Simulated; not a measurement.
**2H-TaOSe bilayer (2H stacking) in a perpendicular field**

Aim: how the 2H-TaOSe bilayer (2H stacking) screens a field along its normal, and what the field does to its bands. A positive field points along +c.

Calculated with an electronic-structure code; plane-wave DFT, PBE-D3(BJ), built-in PAW.

## Step 1: Starting point

The cell holds 6 atoms: 2 Se, 2 Ta and 2 O. Cell: a = 3.247 Å, b = 3.247 Å, c = 49.765 Å, α = 90.0°, β = 90.0°, γ = 120.0°. Regions: layer 1: 2H-TaOSe, 3 atoms (1 Se, 1 Ta and 1 O); layer 2: 2H-TaOSe, 3 atoms (1 Se, 1 Ta and 1 O). Vacuum lies along c.

## Step 2: Relaxation

The starting cell is a guess, so the in-plane lattice and the atoms are relaxed first, with the slab cut off from its images along the normal.

input.yaml reads:

```yaml
crystal:
  lattice:
    - [3.24706, 0.0, 0.0]
    - [-1.62353, 2.8120364476, 0.0]
    - [0.0, 0.0, 49.7645723048]
  atoms:
    - { symbol: Se, position: [0.3333333333, 0.6666666667, 0.405911255] }
    - { symbol: Ta, position: [0.0, 0.0, 0.4463410732], spin: 1.0 }
    - { symbol: O, position: [0.3333333333, 0.6666666667, 0.4698580751] }
    - { symbol: Se, position: [0.0, 0.0, 0.5301419249] }
    - { symbol: Ta, position: [0.3333333333, 0.6666666667, 0.5705717431], spin: 1.0 }
    - { symbol: O, position: [0.0, 0.0, 0.594088745] }
  periodic: [true, true, false]
magnetization:
  spin_polarized: true
kpoints:
  mp_grid: { grid: [12, 12, 1] }
hamiltonian:
  xc: pbe
  dispersion: d3bj
scf:
  occupations: { method: fermi_dirac, width: 0.05 }
  convergence: { dr2_threshold: 1.0e-09 }
relax:
  f_tol: 0.004
  max_steps: 90
  cell: {}
output:
  write_potential: true
  write_density: true
  volumetric_format: npy
```

Command:

```sh
$ dft run input.yaml --threads 4 --pin off --max-ram 6144MiB --backend cpu --events-out ev --progress --plain --runs-dir out
```

Numbers of over 12 decimals in the logs are rounded to 6 here.

Output:

```text
Warning: relax.cell: scf.convergence.dr2_threshold = 1e-9 eV is looser than the 1.60005691663e-10 eV advised for a relaxation that steers and ends on the stress (1e-10 eV for each atom of the cell: 6, times the square of relax.cell.stress_2d_tol = 0.05 N/m over 19.4 Å (the atoms' height at the walk's start and 5 Å past either face), 2.582e-2 GPa, over a crystal's default 0.05). What an SCF threshold leaves in a stress goes as its square root, and in the free energy as the threshold itself, and one threshold admits the most on a small cell: [figures from the program's tests cut] Set scf.convergence.dr2_threshold to 1.60005691663e-10 eV or tighter. [rest of the remark cut]
Engine: dft, x86_64-unknown-linux-gnu
Pseudopotentials: kind: paw
Pseudopotential: Se, paw, valence charge 16, recommended cutoff 420 eV (normal), Se.paw
Pseudopotential: Ta, paw, valence charge 13, recommended cutoff 420 eV (normal), Ta.paw
Pseudopotential: O, paw, valence charge 6, recommended cutoff 420 eV (normal), O.paw
Functional definition: PBE
  parameter kappa = 0.804
  parameter beta = 0.066725
  exchange = pbe_x(kappa = kappa, mu = beta*pi^2/3)
  correlation = pbe_c(beta = beta)
Crystal: 6 atoms, lattice volume = 454.393 Å³
Basis set: ecut = 420 eV, 9083 PW (Γ), exchange–correlation on 48×48×720 points (8 copies of the dense FFT grid, shifted against one another)
Bands: 44, of which v1, the nominal top of the filled ones, is band 35 counted from 1 (34 counted from 0)
Symmetry: 6 space group operations
Space group: P3m1 (ITA 156), of the structure as read, at distance tolerance 7.7e-5 Å
Magnetic group: BNS 156.49 (UNI 1279), of the structure as read, at distance tolerance 7.7e-5 Å
k-points: 19 of 144 (time reversal used)
Non-local potential: Se, projectors of the file, l = 0: 2, l = 1: 2, l = 2: 3, l = 3: 1
Non-local potential: Ta, projectors of the file, l = 0: 3, l = 1: 2, l = 2: 2, l = 3: 1
Non-local potential: O, projectors of the file, l = 0: 2, l = 1: 2, l = 2: 1
PAW form: soft (Blöchl's): semilocal exchange-correlation on the pseudo side does not see the compensation charge
PAW one-centre angular grid: Se, 590 points (default); XC on 64 Gauss nodes
PAW one-centre angular grid: Ta, 590 points (default); XC on 64 Gauss nodes
PAW one-centre angular grid: O, 110 points (default); XC on 64 Gauss nodes
Initial density: superposition of atomic densities (neutral atoms: chi_scale 0, normalization atom)
Starting moments: Σ|m| = 2 μB on 2 of 6 sites
Initial wavefunctions: pseudopotential atomic-orbital guess
Functional: x = pbe(κ = 0.804, μ = 0.219515), c = pbe(β = 0.066725)
SCF iter   1: F=—  HF=-31945.035289 eV  |F-HF|=—  |Δ(HF+E_count)|=         —  Δρ=2.64e-2 (↑2.64e-2 ↓2.42e-2)  dr2=1.60e1  dr2_m=5.96e-2  M=1.739 μB ∫|m|=1.757 μB  β_m=0.30  ethr=3.10e-3  ⟨swp⟩=14.6  Hψ=10111  notcnv=0
Mixer restart at iter 1: flushing history
preconditioner: auto → LDOS  [metal: Δε(μ)=0.037 eV  Ē_g=8.350 eV  σ=0.050 eV  W_gap=0.18  n_scr=30 (ndim 8)  ℏωp=9.5 eV  f_vac=0.741  D(μ)=3.57/eV (n_scr^D=18)]
spin=Collinear: LDOS preconditioning applied to the charge; magnetization (m = ρ↑ − ρ↓) channel mixes plain (no charge-response kernel on spin).
SCF iter   2: F=—  HF=-31942.868143 eV  |F-HF|=—  |Δ(HF+E_count)|=    2.17e0  Δρ=1.54e-2 (↑1.54e-2 ↓1.38e-2)  dr2=6.09e0  dr2_m=3.05e-2  M=1.695 μB ∫|m|=1.725 μB  β_m=0.51  ethr=3.10e-3  ⟨swp⟩=3.1  Hψ=3165  notcnv=0  defer=96
SCF iter   3: F=—  HF=-31941.799257 eV  |F-HF|=—  |Δ(HF+E_count)|=    1.07e0  Δρ=3.26e-3 (↑2.77e-3 ↓3.26e-3)  dr2=8.72e-2  dr2_m=5.81e-3  M=1.548 μB ∫|m|=1.595 μB  β_m=0.58  ethr=3.10e-3  ⟨swp⟩=4.1  Hψ=3431  notcnv=0  defer=96
SCF iter   4: F=—  HF=-31941.853278 eV  |F-HF|=—  |Δ(HF+E_count)|=         —  Δρ=1.48e-3 (↑1.48e-3 ↓1.34e-3)  dr2=3.19e-2  dr2_m=4.14e-3  M=1.489 μB ∫|m|=1.517 μB  β_m=0.58  ethr=1.25e-4  ⟨swp⟩=3.0  Hψ=3819  notcnv=0  defer=102
SCF iter   5: F=—  HF=-31941.857156 eV  |F-HF|=—  |Δ(HF+E_count)|=   3.88e-3  Δρ=6.72e-4 (↑6.72e-4 ↓6.54e-4)  dr2=4.53e-3  dr2_m=1.25e-3  M=1.488 μB ∫|m|=1.513 μB  β_m=0.76  ethr=4.55e-5  ⟨swp⟩=3.0  Hψ=2629  notcnv=0  defer=102
SCF iter   6: F=—  HF=-31941.859473 eV  |F-HF|=—  |Δ(HF+E_count)|=   2.32e-3  Δρ=2.97e-4 (↑2.97e-4 ↓2.19e-4)  dr2=5.33e-3  dr2_m=1.56e-4  M=1.489 μB ∫|m|=1.512 μB  β_m=0.66  ethr=6.47e-6  ⟨swp⟩=3.2  Hψ=3082  notcnv=0  defer=102
SCF iter   7: F=—  HF=-31941.859200 eV  |F-HF|=—  |Δ(HF+E_count)|=   2.73e-4  Δρ=9.17e-5 (↑9.17e-5 ↓9.07e-5)  dr2=1.59e-4  dr2_m=2.39e-5  M=1.490 μB ∫|m|=1.512 μB  β_m=0.74  ethr=6.47e-6  ⟨swp⟩=2.7  Hψ=2351  notcnv=0  defer=102
SCF iter   8: F=—  HF=-31941.859286 eV  |F-HF|=—  |Δ(HF+E_count)|=   8.62e-5  Δρ=3.03e-5 (↑3.03e-5 ↓2.99e-5)  dr2=3.23e-5  dr2_m=2.08e-6  M=1.492 μB ∫|m|=1.513 μB  β_m=0.68  ethr=2.27e-7  ⟨swp⟩=3.7  Hψ=3373  notcnv=0  defer=102
SCF iter   9: F=—  HF=-31941.859292 eV  |F-HF|=—  |Δ(HF+E_count)|=   6.22e-6  Δρ=1.43e-5 (↑1.42e-5 ↓1.43e-5)  dr2=2.97e-6  dr2_m=6.69e-7  M=1.492 μB ∫|m|=1.513 μB  β_m=0.74  ethr=4.61e-8  ⟨swp⟩=3.1  Hψ=2682  notcnv=0  defer=102
SCF iter  10: F=—  HF=-31942.283588 eV  |F-HF|=—  |Δ(HF+E_count)|=         —  Δρ=9.31e-3 (↑8.96e-3 ↓9.31e-3)  dr2=1.99e-2  dr2_m=3.47e-1  M=0.005 μB ∫|m|=1.474 μB  β_m=1.00  ethr=4.24e-9  ⟨swp⟩=3.4  Hψ=3264  notcnv=0  defer=102
Mixer restart at iter 10: flushing history
SCF iter  11: F=—  HF=-31941.847089 eV  |F-HF|=—  |Δ(HF+E_count)|=   4.36e-1  Δρ=1.98e-3 (↑1.59e-3 ↓1.98e-3)  dr2=2.81e-2  dr2_m=1.28e-2  M=0.070 μB ∫|m|=1.407 μB  β_m=0.74  ethr=7.14e-5  ⟨swp⟩=4.0  Hψ=3984  notcnv=0  defer=102
SCF iter  12: F=—  HF=-31941.852778 eV  |F-HF|=—  |Δ(HF+E_count)|=   5.69e-3  Δρ=8.67e-4 (↑8.67e-4 ↓7.67e-4)  dr2=1.76e-3  dr2_m=2.67e-3  M=-0.021 μB ∫|m|=1.456 μB  β_m=0.87  ethr=4.02e-5  ⟨swp⟩=3.4  Hψ=3015  notcnv=0  defer=94
SCF iter  13: F=—  HF=-31941.857823 eV  |F-HF|=—  |Δ(HF+E_count)|=   5.05e-3  Δρ=4.95e-4 (↑4.95e-4 ↓3.64e-4)  dr2=1.18e-2  dr2_m=7.13e-4  M=-0.067 μB ∫|m|=1.485 μB  β_m=0.87  ethr=2.51e-6  ⟨swp⟩=3.6  Hψ=3233  notcnv=0  defer=94
SCF iter  14: F=—  HF=-31941.858999 eV  |F-HF|=—  |Δ(HF+E_count)|=   1.18e-3  Δρ=2.67e-4 (↑2.67e-4 ↓2.01e-4)  dr2=3.57e-3  dr2_m=1.64e-4  M=-0.076 μB ∫|m|=1.496 μB  β_m=0.91  ethr=2.51e-6  ⟨swp⟩=2.7  Hψ=2528  notcnv=0  defer=94
SCF iter  15: F=—  HF=-31941.859296 eV  |F-HF|=—  |Δ(HF+E_count)|=   2.97e-4  Δρ=8.89e-5 (↑8.89e-5 ↓7.97e-5)  dr2=6.75e-4  dr2_m=1.04e-5  M=-0.073 μB ∫|m|=1.505 μB  β_m=0.78  ethr=2.51e-6  ⟨swp⟩=2.8  Hψ=2601  notcnv=0  defer=94
[...]
relax step   7: F+E_penalty+E_count = -31943.03120712 eV  Δ(F+E_penalty+E_count) = -2.584e-5 eV  max|allowed force component| = 2.362e-3 eV/Å  Δτ_max = 0.0059 Å  P = +0.003 N/m  Ω = 439.227 Å³  energy of the carried Pulay correction = +5.688e-3 eV  fix = [c, alpha, beta]  reactions: c +0.000 N/m  (9 SCF iters, accepted)
[...]
relax step   8: F+E_penalty+E_count = -31943.02656639 eV  Δ(F+E_penalty+E_count) = +4.641e-3 eV  max|allowed force component| = 2.708e-3 eV/Å  Δτ_max = 0.0000 Å  P = -0.107 N/m  Ω = 439.227 Å³  fix = [c, alpha, beta]  reactions: c -0.000 N/m  stress off target by 1.07e-1 N/m on what of the cell is left free  SCF on the basis re-selected at this cell (its energy is not comparable with the rows above)  (7 SCF iters)
[...]
relax step   9: F+E_penalty+E_count = -31943.02666268 eV  Δ(F+E_penalty+E_count) = -9.629e-5 eV  max|allowed force component| = 2.759e-3 eV/Å  Δτ_max = 0.0014 Å  P = -0.017 N/m  Ω = 439.017 Å³  energy of the carried Pulay correction = +8.054e-5 eV  fix = [c, alpha, beta]  reactions: c -0.000 N/m  (7 SCF iters, accepted)
iter 1 solved again at ethr=6.92e-8 eV; its pass at ethr=3.10e-3 eV (dr2=4.84e-5 eV) is discarded
SCF iter   1: F=—  HF=-31943.026684 eV  |F-HF|=—  |Δ(HF+E_count)|=         —  Δρ=8.31e-7 (↑8.14e-7 ↓8.31e-7)  dr2=4.02e-9  dr2_m=3.98e-11  M=1.263 μB ∫|m|=1.278 μB  β_m=0.65  ethr=6.92e-8  ⟨swp⟩=7.2  Hψ=18972  notcnv=0
eigensolver tolerance schedule: the retry pair's looser diagonalisation over-reported the residual by 12038.10 of it (diagonalisation noise at 0.37 of the residual, at the tolerance the schedule requests for it); recorded, not acted on — ethr = c·dr2/N_el stays at c = 1.0e-1
preconditioner: auto → LDOS  [metal: Δε(μ)=0.055 eV  Ē_g=10.125 eV  σ=0.050 eV  W_gap=0.27  n_scr=26 (ndim 8)  ℏωp=10.3 eV  f_vac=0.762  D(μ)=3.61/eV (n_scr^D=18)]
spin=Collinear: LDOS preconditioning applied to the charge; magnetization (m = ρ↑ − ρ↓) channel mixes plain (no charge-response kernel on spin).
SCF iter   2: F=—  HF=-31943.026571 eV  |F-HF|=—  |Δ(HF+E_count)|=   1.13e-4  Δρ=4.03e-7 (↑4.03e-7 ↓3.90e-7)  dr2=4.59e-9  dr2_m=9.21e-12  M=1.263 μB ∫|m|=1.278 μB  β_m=0.38  ethr=5.74e-12  ⟨swp⟩=6.9  Hψ=6820  notcnv=0
SCF iter   3: F=—  HF=-31943.026571 eV  |F-HF|=—  |Δ(HF+E_count)|=   2.30e-9  Δρ=3.01e-7 (↑3.01e-7 ↓2.89e-7)  dr2=6.20e-10  dr2_m=5.31e-12  M=1.263 μB ∫|m|=1.278 μB  β_m=0.69  ethr=5.74e-12  ⟨swp⟩=2.7  Hψ=2274  notcnv=0
SCF iter   4: F=-31943.026571 eV  HF=-31943.026571 eV  |F-HF|=1.82e-10  |Δ(HF+E_count)|=   1.66e-9  Δρ=8.40e-8 (↑8.40e-8 ↓8.26e-8)  dr2=2.02e-10  dr2_m=1.16e-12  M=1.263 μB ∫|m|=1.278 μB  ethr=1.00e-12  ⟨swp⟩=12.9  Hψ=13725  notcnv=0
SCF 10 converged in 4 iterations: F = -31943.026571 eV  dr2 = 2.02e-10
relax step  10: F+E_penalty+E_count = -31943.02657066 eV  Δ(F+E_penalty+E_count) = +9.202e-5 eV  max|allowed force component| = 2.755e-3 eV/Å  Δτ_max = 0.0000 Å  P = -0.018 N/m  Ω = 439.017 Å³  fix = [c, alpha, beta]  reactions: c -0.000 N/m  stress off target by 1.76e-2 N/m on what of the cell is left free  SCF on the basis re-selected at this cell (its energy is not comparable with the rows above)  (4 SCF iters)
basis re-selected at this cell: Δ(F+E_penalty+E_count) = +9.202e-5 eV, ΔP = -0.001 N/m vs the last step (what re-selecting the basis moved, of the pressure what is left beyond the Pulay correction that the steps carried, after the strain that the cell walked since its last selection, with what the two solves' SCF thresholds leave and, on support functions, any second-order correction that the steps lacked; it is no m [...]
WARN: The output density's exchange-correlation potential varies sharply where the density is thin. Do not read a vacuum level from v_tot or v_xc, or from such a field of the output density. On a cell that repeats whose density bears no net charge and no dipole along the vacuum's axis use v_es (v_loc + v_h of the components); under efield.dipole_correction with no amplitude use v_es + v_field, which holds any externa [...]
an SCF from antiferromagnetic starting moments (0.00, -1.00, 0.00, 0.00, 1.00, 0.00 Bohr magnetons, atom by atom) was not made, so that it is not known whether that order lies lower: the deck asks for what bars it, or types moments that do (magnetization.spin_polarized, in the input reference, names some of the keys), or the run goes by scf.lower_state_search: light, the default, which as a rule tries one only behind [...]
SCF converged after 4 iterations
Magnetization: 1.2635 μB (35.6317 up, 34.3683 down)
Absolute magnetization: 1.2781 μB (∫|ρ↑−ρ↓|, with the PAW one-centre terms)
Spin contamination: 0.0049 ħ² per cell (⟨S²⟩ above its minimum at these occupations)
Per-site moments (μB) at R_I (Å): [(0.016051, 1.065935), (0.188139, 0.870752), (0.069717, 0.870752), (0.018039, 1.065539), (0.194236, 0.871281), (0.073414, 0.871281)]
Free energy (F): -31943.026571 eV
Harris-Foulkes:  -31943.026571 eV  (|F-HF|=1.82e-10)
Internal energy: -31942.996912 eV  (E = F + TS)
E sigma→0 (E₀):  -31943.011741 eV
Entropy (-TS):   -0.029659 eV (-4.943 meV/atom)
Fermi energy:    -5.214856 eV
--- Per-component energies (eV) ---
  E_band       = -2238.834566
  E_kinetic    = 1320.675244
  E_local      = -453452.880486  (includes V_loc(G=0)·N_el)
  E_nonlocal   = -1067.443801
  E_hartree    = 225806.748038
  E_xc         = -794.250948
  E_vxc        = -794.481755  (∫ρ·V_xc dr)
  E_paw        = -20931.002048  (= ΣΔE_a)
  E_vpaw       = 141.796388  (= ΣTr[D̂ρ^β])
  E_aug_tail   = 0.004167  (compensation charges beyond the density's cutoff)
  E_ewald      = 217176.859108
  E_disp       = -1.706184  (pairwise vdW)
  E_smearing   = -0.029659  (= −TS)
  E_closure    = -0.000000  (closes the sum)
  Σ components = -31943.026571   (vs F -31943.026571, Δ=0.00e0)
--- Forces (eV/Å), atoms counted from 1 ---
  atom   1  Se     0.00000000    -0.00000000     0.00250323
  atom   2  Ta     0.00000000    -0.00000000    -0.00273976
  atom   3  O      0.00000000    -0.00000000     0.00040132
  atom   4  Se     0.00000000     0.00000000     0.00275566
  atom   5  Ta     0.00000000     0.00000000    -0.00198022
  atom   6  O      0.00000000     0.00000000    -0.00093566
  max |Σ_I F_I| component: 4.57e-6 eV/Å
--- 2D stress c σ (N/m, compression-positive) ---
       -0.017634       0.000000      -0.000000
        0.000000      -0.017634       0.000000
       -0.000000       0.000000      -0.000000
  P = ½ c Tr σ = -0.0176 N/m
--- Band table (eV; the first three rows and the last of 38) ---
  k-point 0 ↑: bands = [... 31 lower, -6.0153, -5.9781, -5.9781, -4.4587, -4.0991, -2.1284, -1.7877, -1.7877, ... 5 higher]
  k-point 1 ↑: bands = [... 31 lower, -6.3841, -6.1144, -6.0767, -4.4509, -4.2812, -2.3217, -2.1083, -2.0872, ... 5 higher]
  k-point 2 ↑: bands = [... 31 lower, -7.2258, -6.3190, -6.2842, -4.8629, -4.7888, -2.5951, -2.5190, -2.0831, ... 5 higher]
  k-point 18 ↓: bands = [... 31 lower, -9.0073, -7.4122, -7.3926, -5.0329, -5.0136, -2.8043, -2.7535, -1.5283, ... 5 higher]
  the weakly bound empty levels are not read free of the cell's end (no_gap_told)
--- Relaxed structure (8 steps of the walk, 7 accepted, 2 SCFs on fresh bases) ---
  F+E_penalty+E_count = -31943.02657066 eV   max|allowed force component| = 2.755e-3 eV/Å   (the final SCF, on the basis selected at the relaxed cell)
  cell:  # Å, volume = 439.0167 Å³
    - [3.191649, -2.0506311382722424e-18, 0]
    - [-1.595824, 2.764049, 0]
    - [0, 0, 49.7645723048]
  atoms:
    - { symbol: Se, position: [0.333333, 0.666667, 0.414516] }
    - { symbol: Ta, position: [2.5969192010628187e-18, -2.775557561562898e-17, 0.450920] }
    - { symbol: O, position: [0.333333, 0.666667, 0.471613] }
    - { symbol: Se, position: [-7.674100627155598e-19, -2.7755575615628818e-17, 0.528789] }
    - { symbol: Ta, position: [0.333333, 0.666667, 0.565165] }
    - { symbol: O, position: [-4.638460956042314e-18, -2.7755575615628827e-17, 0.585911] }
```

It took 2.2 min on 4 threads of Intel Xeon Platinum 8559C (Emerald Rapids), shared host; peak memory 1.5 GiB.

The steps of the relaxation:

```csv
step,energy less that of the first step (eV),largest force component (eV/Å),volume (Å³)
1,0.0000,2.8290,454.39
2,-1.0529,1.3083,447.30
3,-1.1640,0.0874,435.81
4,-1.1600,0.1600,440.28
5,-1.1711,0.0775,439.54
6,-1.1719,0.0137,439.21
7,-1.1719,0.0024,439.23
8*,-1.1673,0.0027,439.23
9,-1.1674,0.0028,439.02
10*,-1.1673,0.0028,439.02
```

Relaxation steps marked * repeat the geometry before them on a plane-wave basis chosen anew for their cell, so energy and pressure can jump there. Relaxation step 4 was tried and not accepted.

Forces are held to the 6 operations that the run works with; a distortion that breaks them can't arise in this run.

```csv
cell as run,before,after,change
a (Å),3.247,3.192,-1.7 %
b (Å),3.247,3.192,-1.7 %
```

The atoms that moved most (Å, along periodic axes as changes of fractional coordinates times the final cell, across vacuum about the mean position):

```csv
atom,dx,dy,dz,length
Se1,0.000,0.000,0.428,0.428
O6,0.000,0.000,-0.407,0.407
Ta5,0.000,0.000,-0.269,0.269
Ta2,0.000,0.000,0.228,0.228
O3,0.000,0.000,0.087,0.087
Se4,0.000,0.000,-0.067,0.067
```

The relaxed structure:

```cif
data_structure
_symmetry_space_group_name_H-M 'P 1'
_symmetry_Int_Tables_number 1
_cell_length_a 3.1916
_cell_length_b 3.1916
_cell_length_c 49.7646
_cell_angle_alpha 90.000
_cell_angle_beta 90.000
_cell_angle_gamma 120.000
_cell_volume 439.02
loop_
_atom_site_label
_atom_site_type_symbol
_atom_site_fract_x
_atom_site_fract_y
_atom_site_fract_z
_atom_site_occupancy
Se1 Se 0.33333 0.66667 0.41452 1
Ta2 Ta 0.00000 0.00000 0.45092 1
O3 O 0.33333 0.66667 0.47161 1
Se4 Se 0.00000 0.00000 0.52879 1
Ta5 Ta 0.33333 0.66667 0.56517 1
O6 O 0.00000 0.00000 0.58591 1
```

Numbers from this step:

```yaml
energy_at_zero_smearing: -31943.0117 eV
total_moment: 1.263 μB
site_moments: 0.01605, 0.1881, 0.06972, 0.01804, 0.1942, 0.07341 μB
```

Site moment by atom:

```csv
atom,site moment (μB)
Se1,0.016
Ta2,0.188
O3,0.070
Se4,0.018
Ta5,0.194
O6,0.073
```

The lattice constant a goes from 3.247 to 3.192 Å.

[end of part 1 of 4]

[Logs are printed without paths, hosts, clocks, repeated set-up lines and the standing remarks that a program may print on its own settings, such as how far it seeks lower states.]

[Hosts, paths, dates, database ids (printed as entryN), source tags and the programs' standing remarks are cut or masked in the printed files.]

[Maps of the electrostatic potential energy from the program leave out the sawtooth potential of an applied field or a dipole correction, so their vacuum need not be flat; planar profiles and work functions include it.]
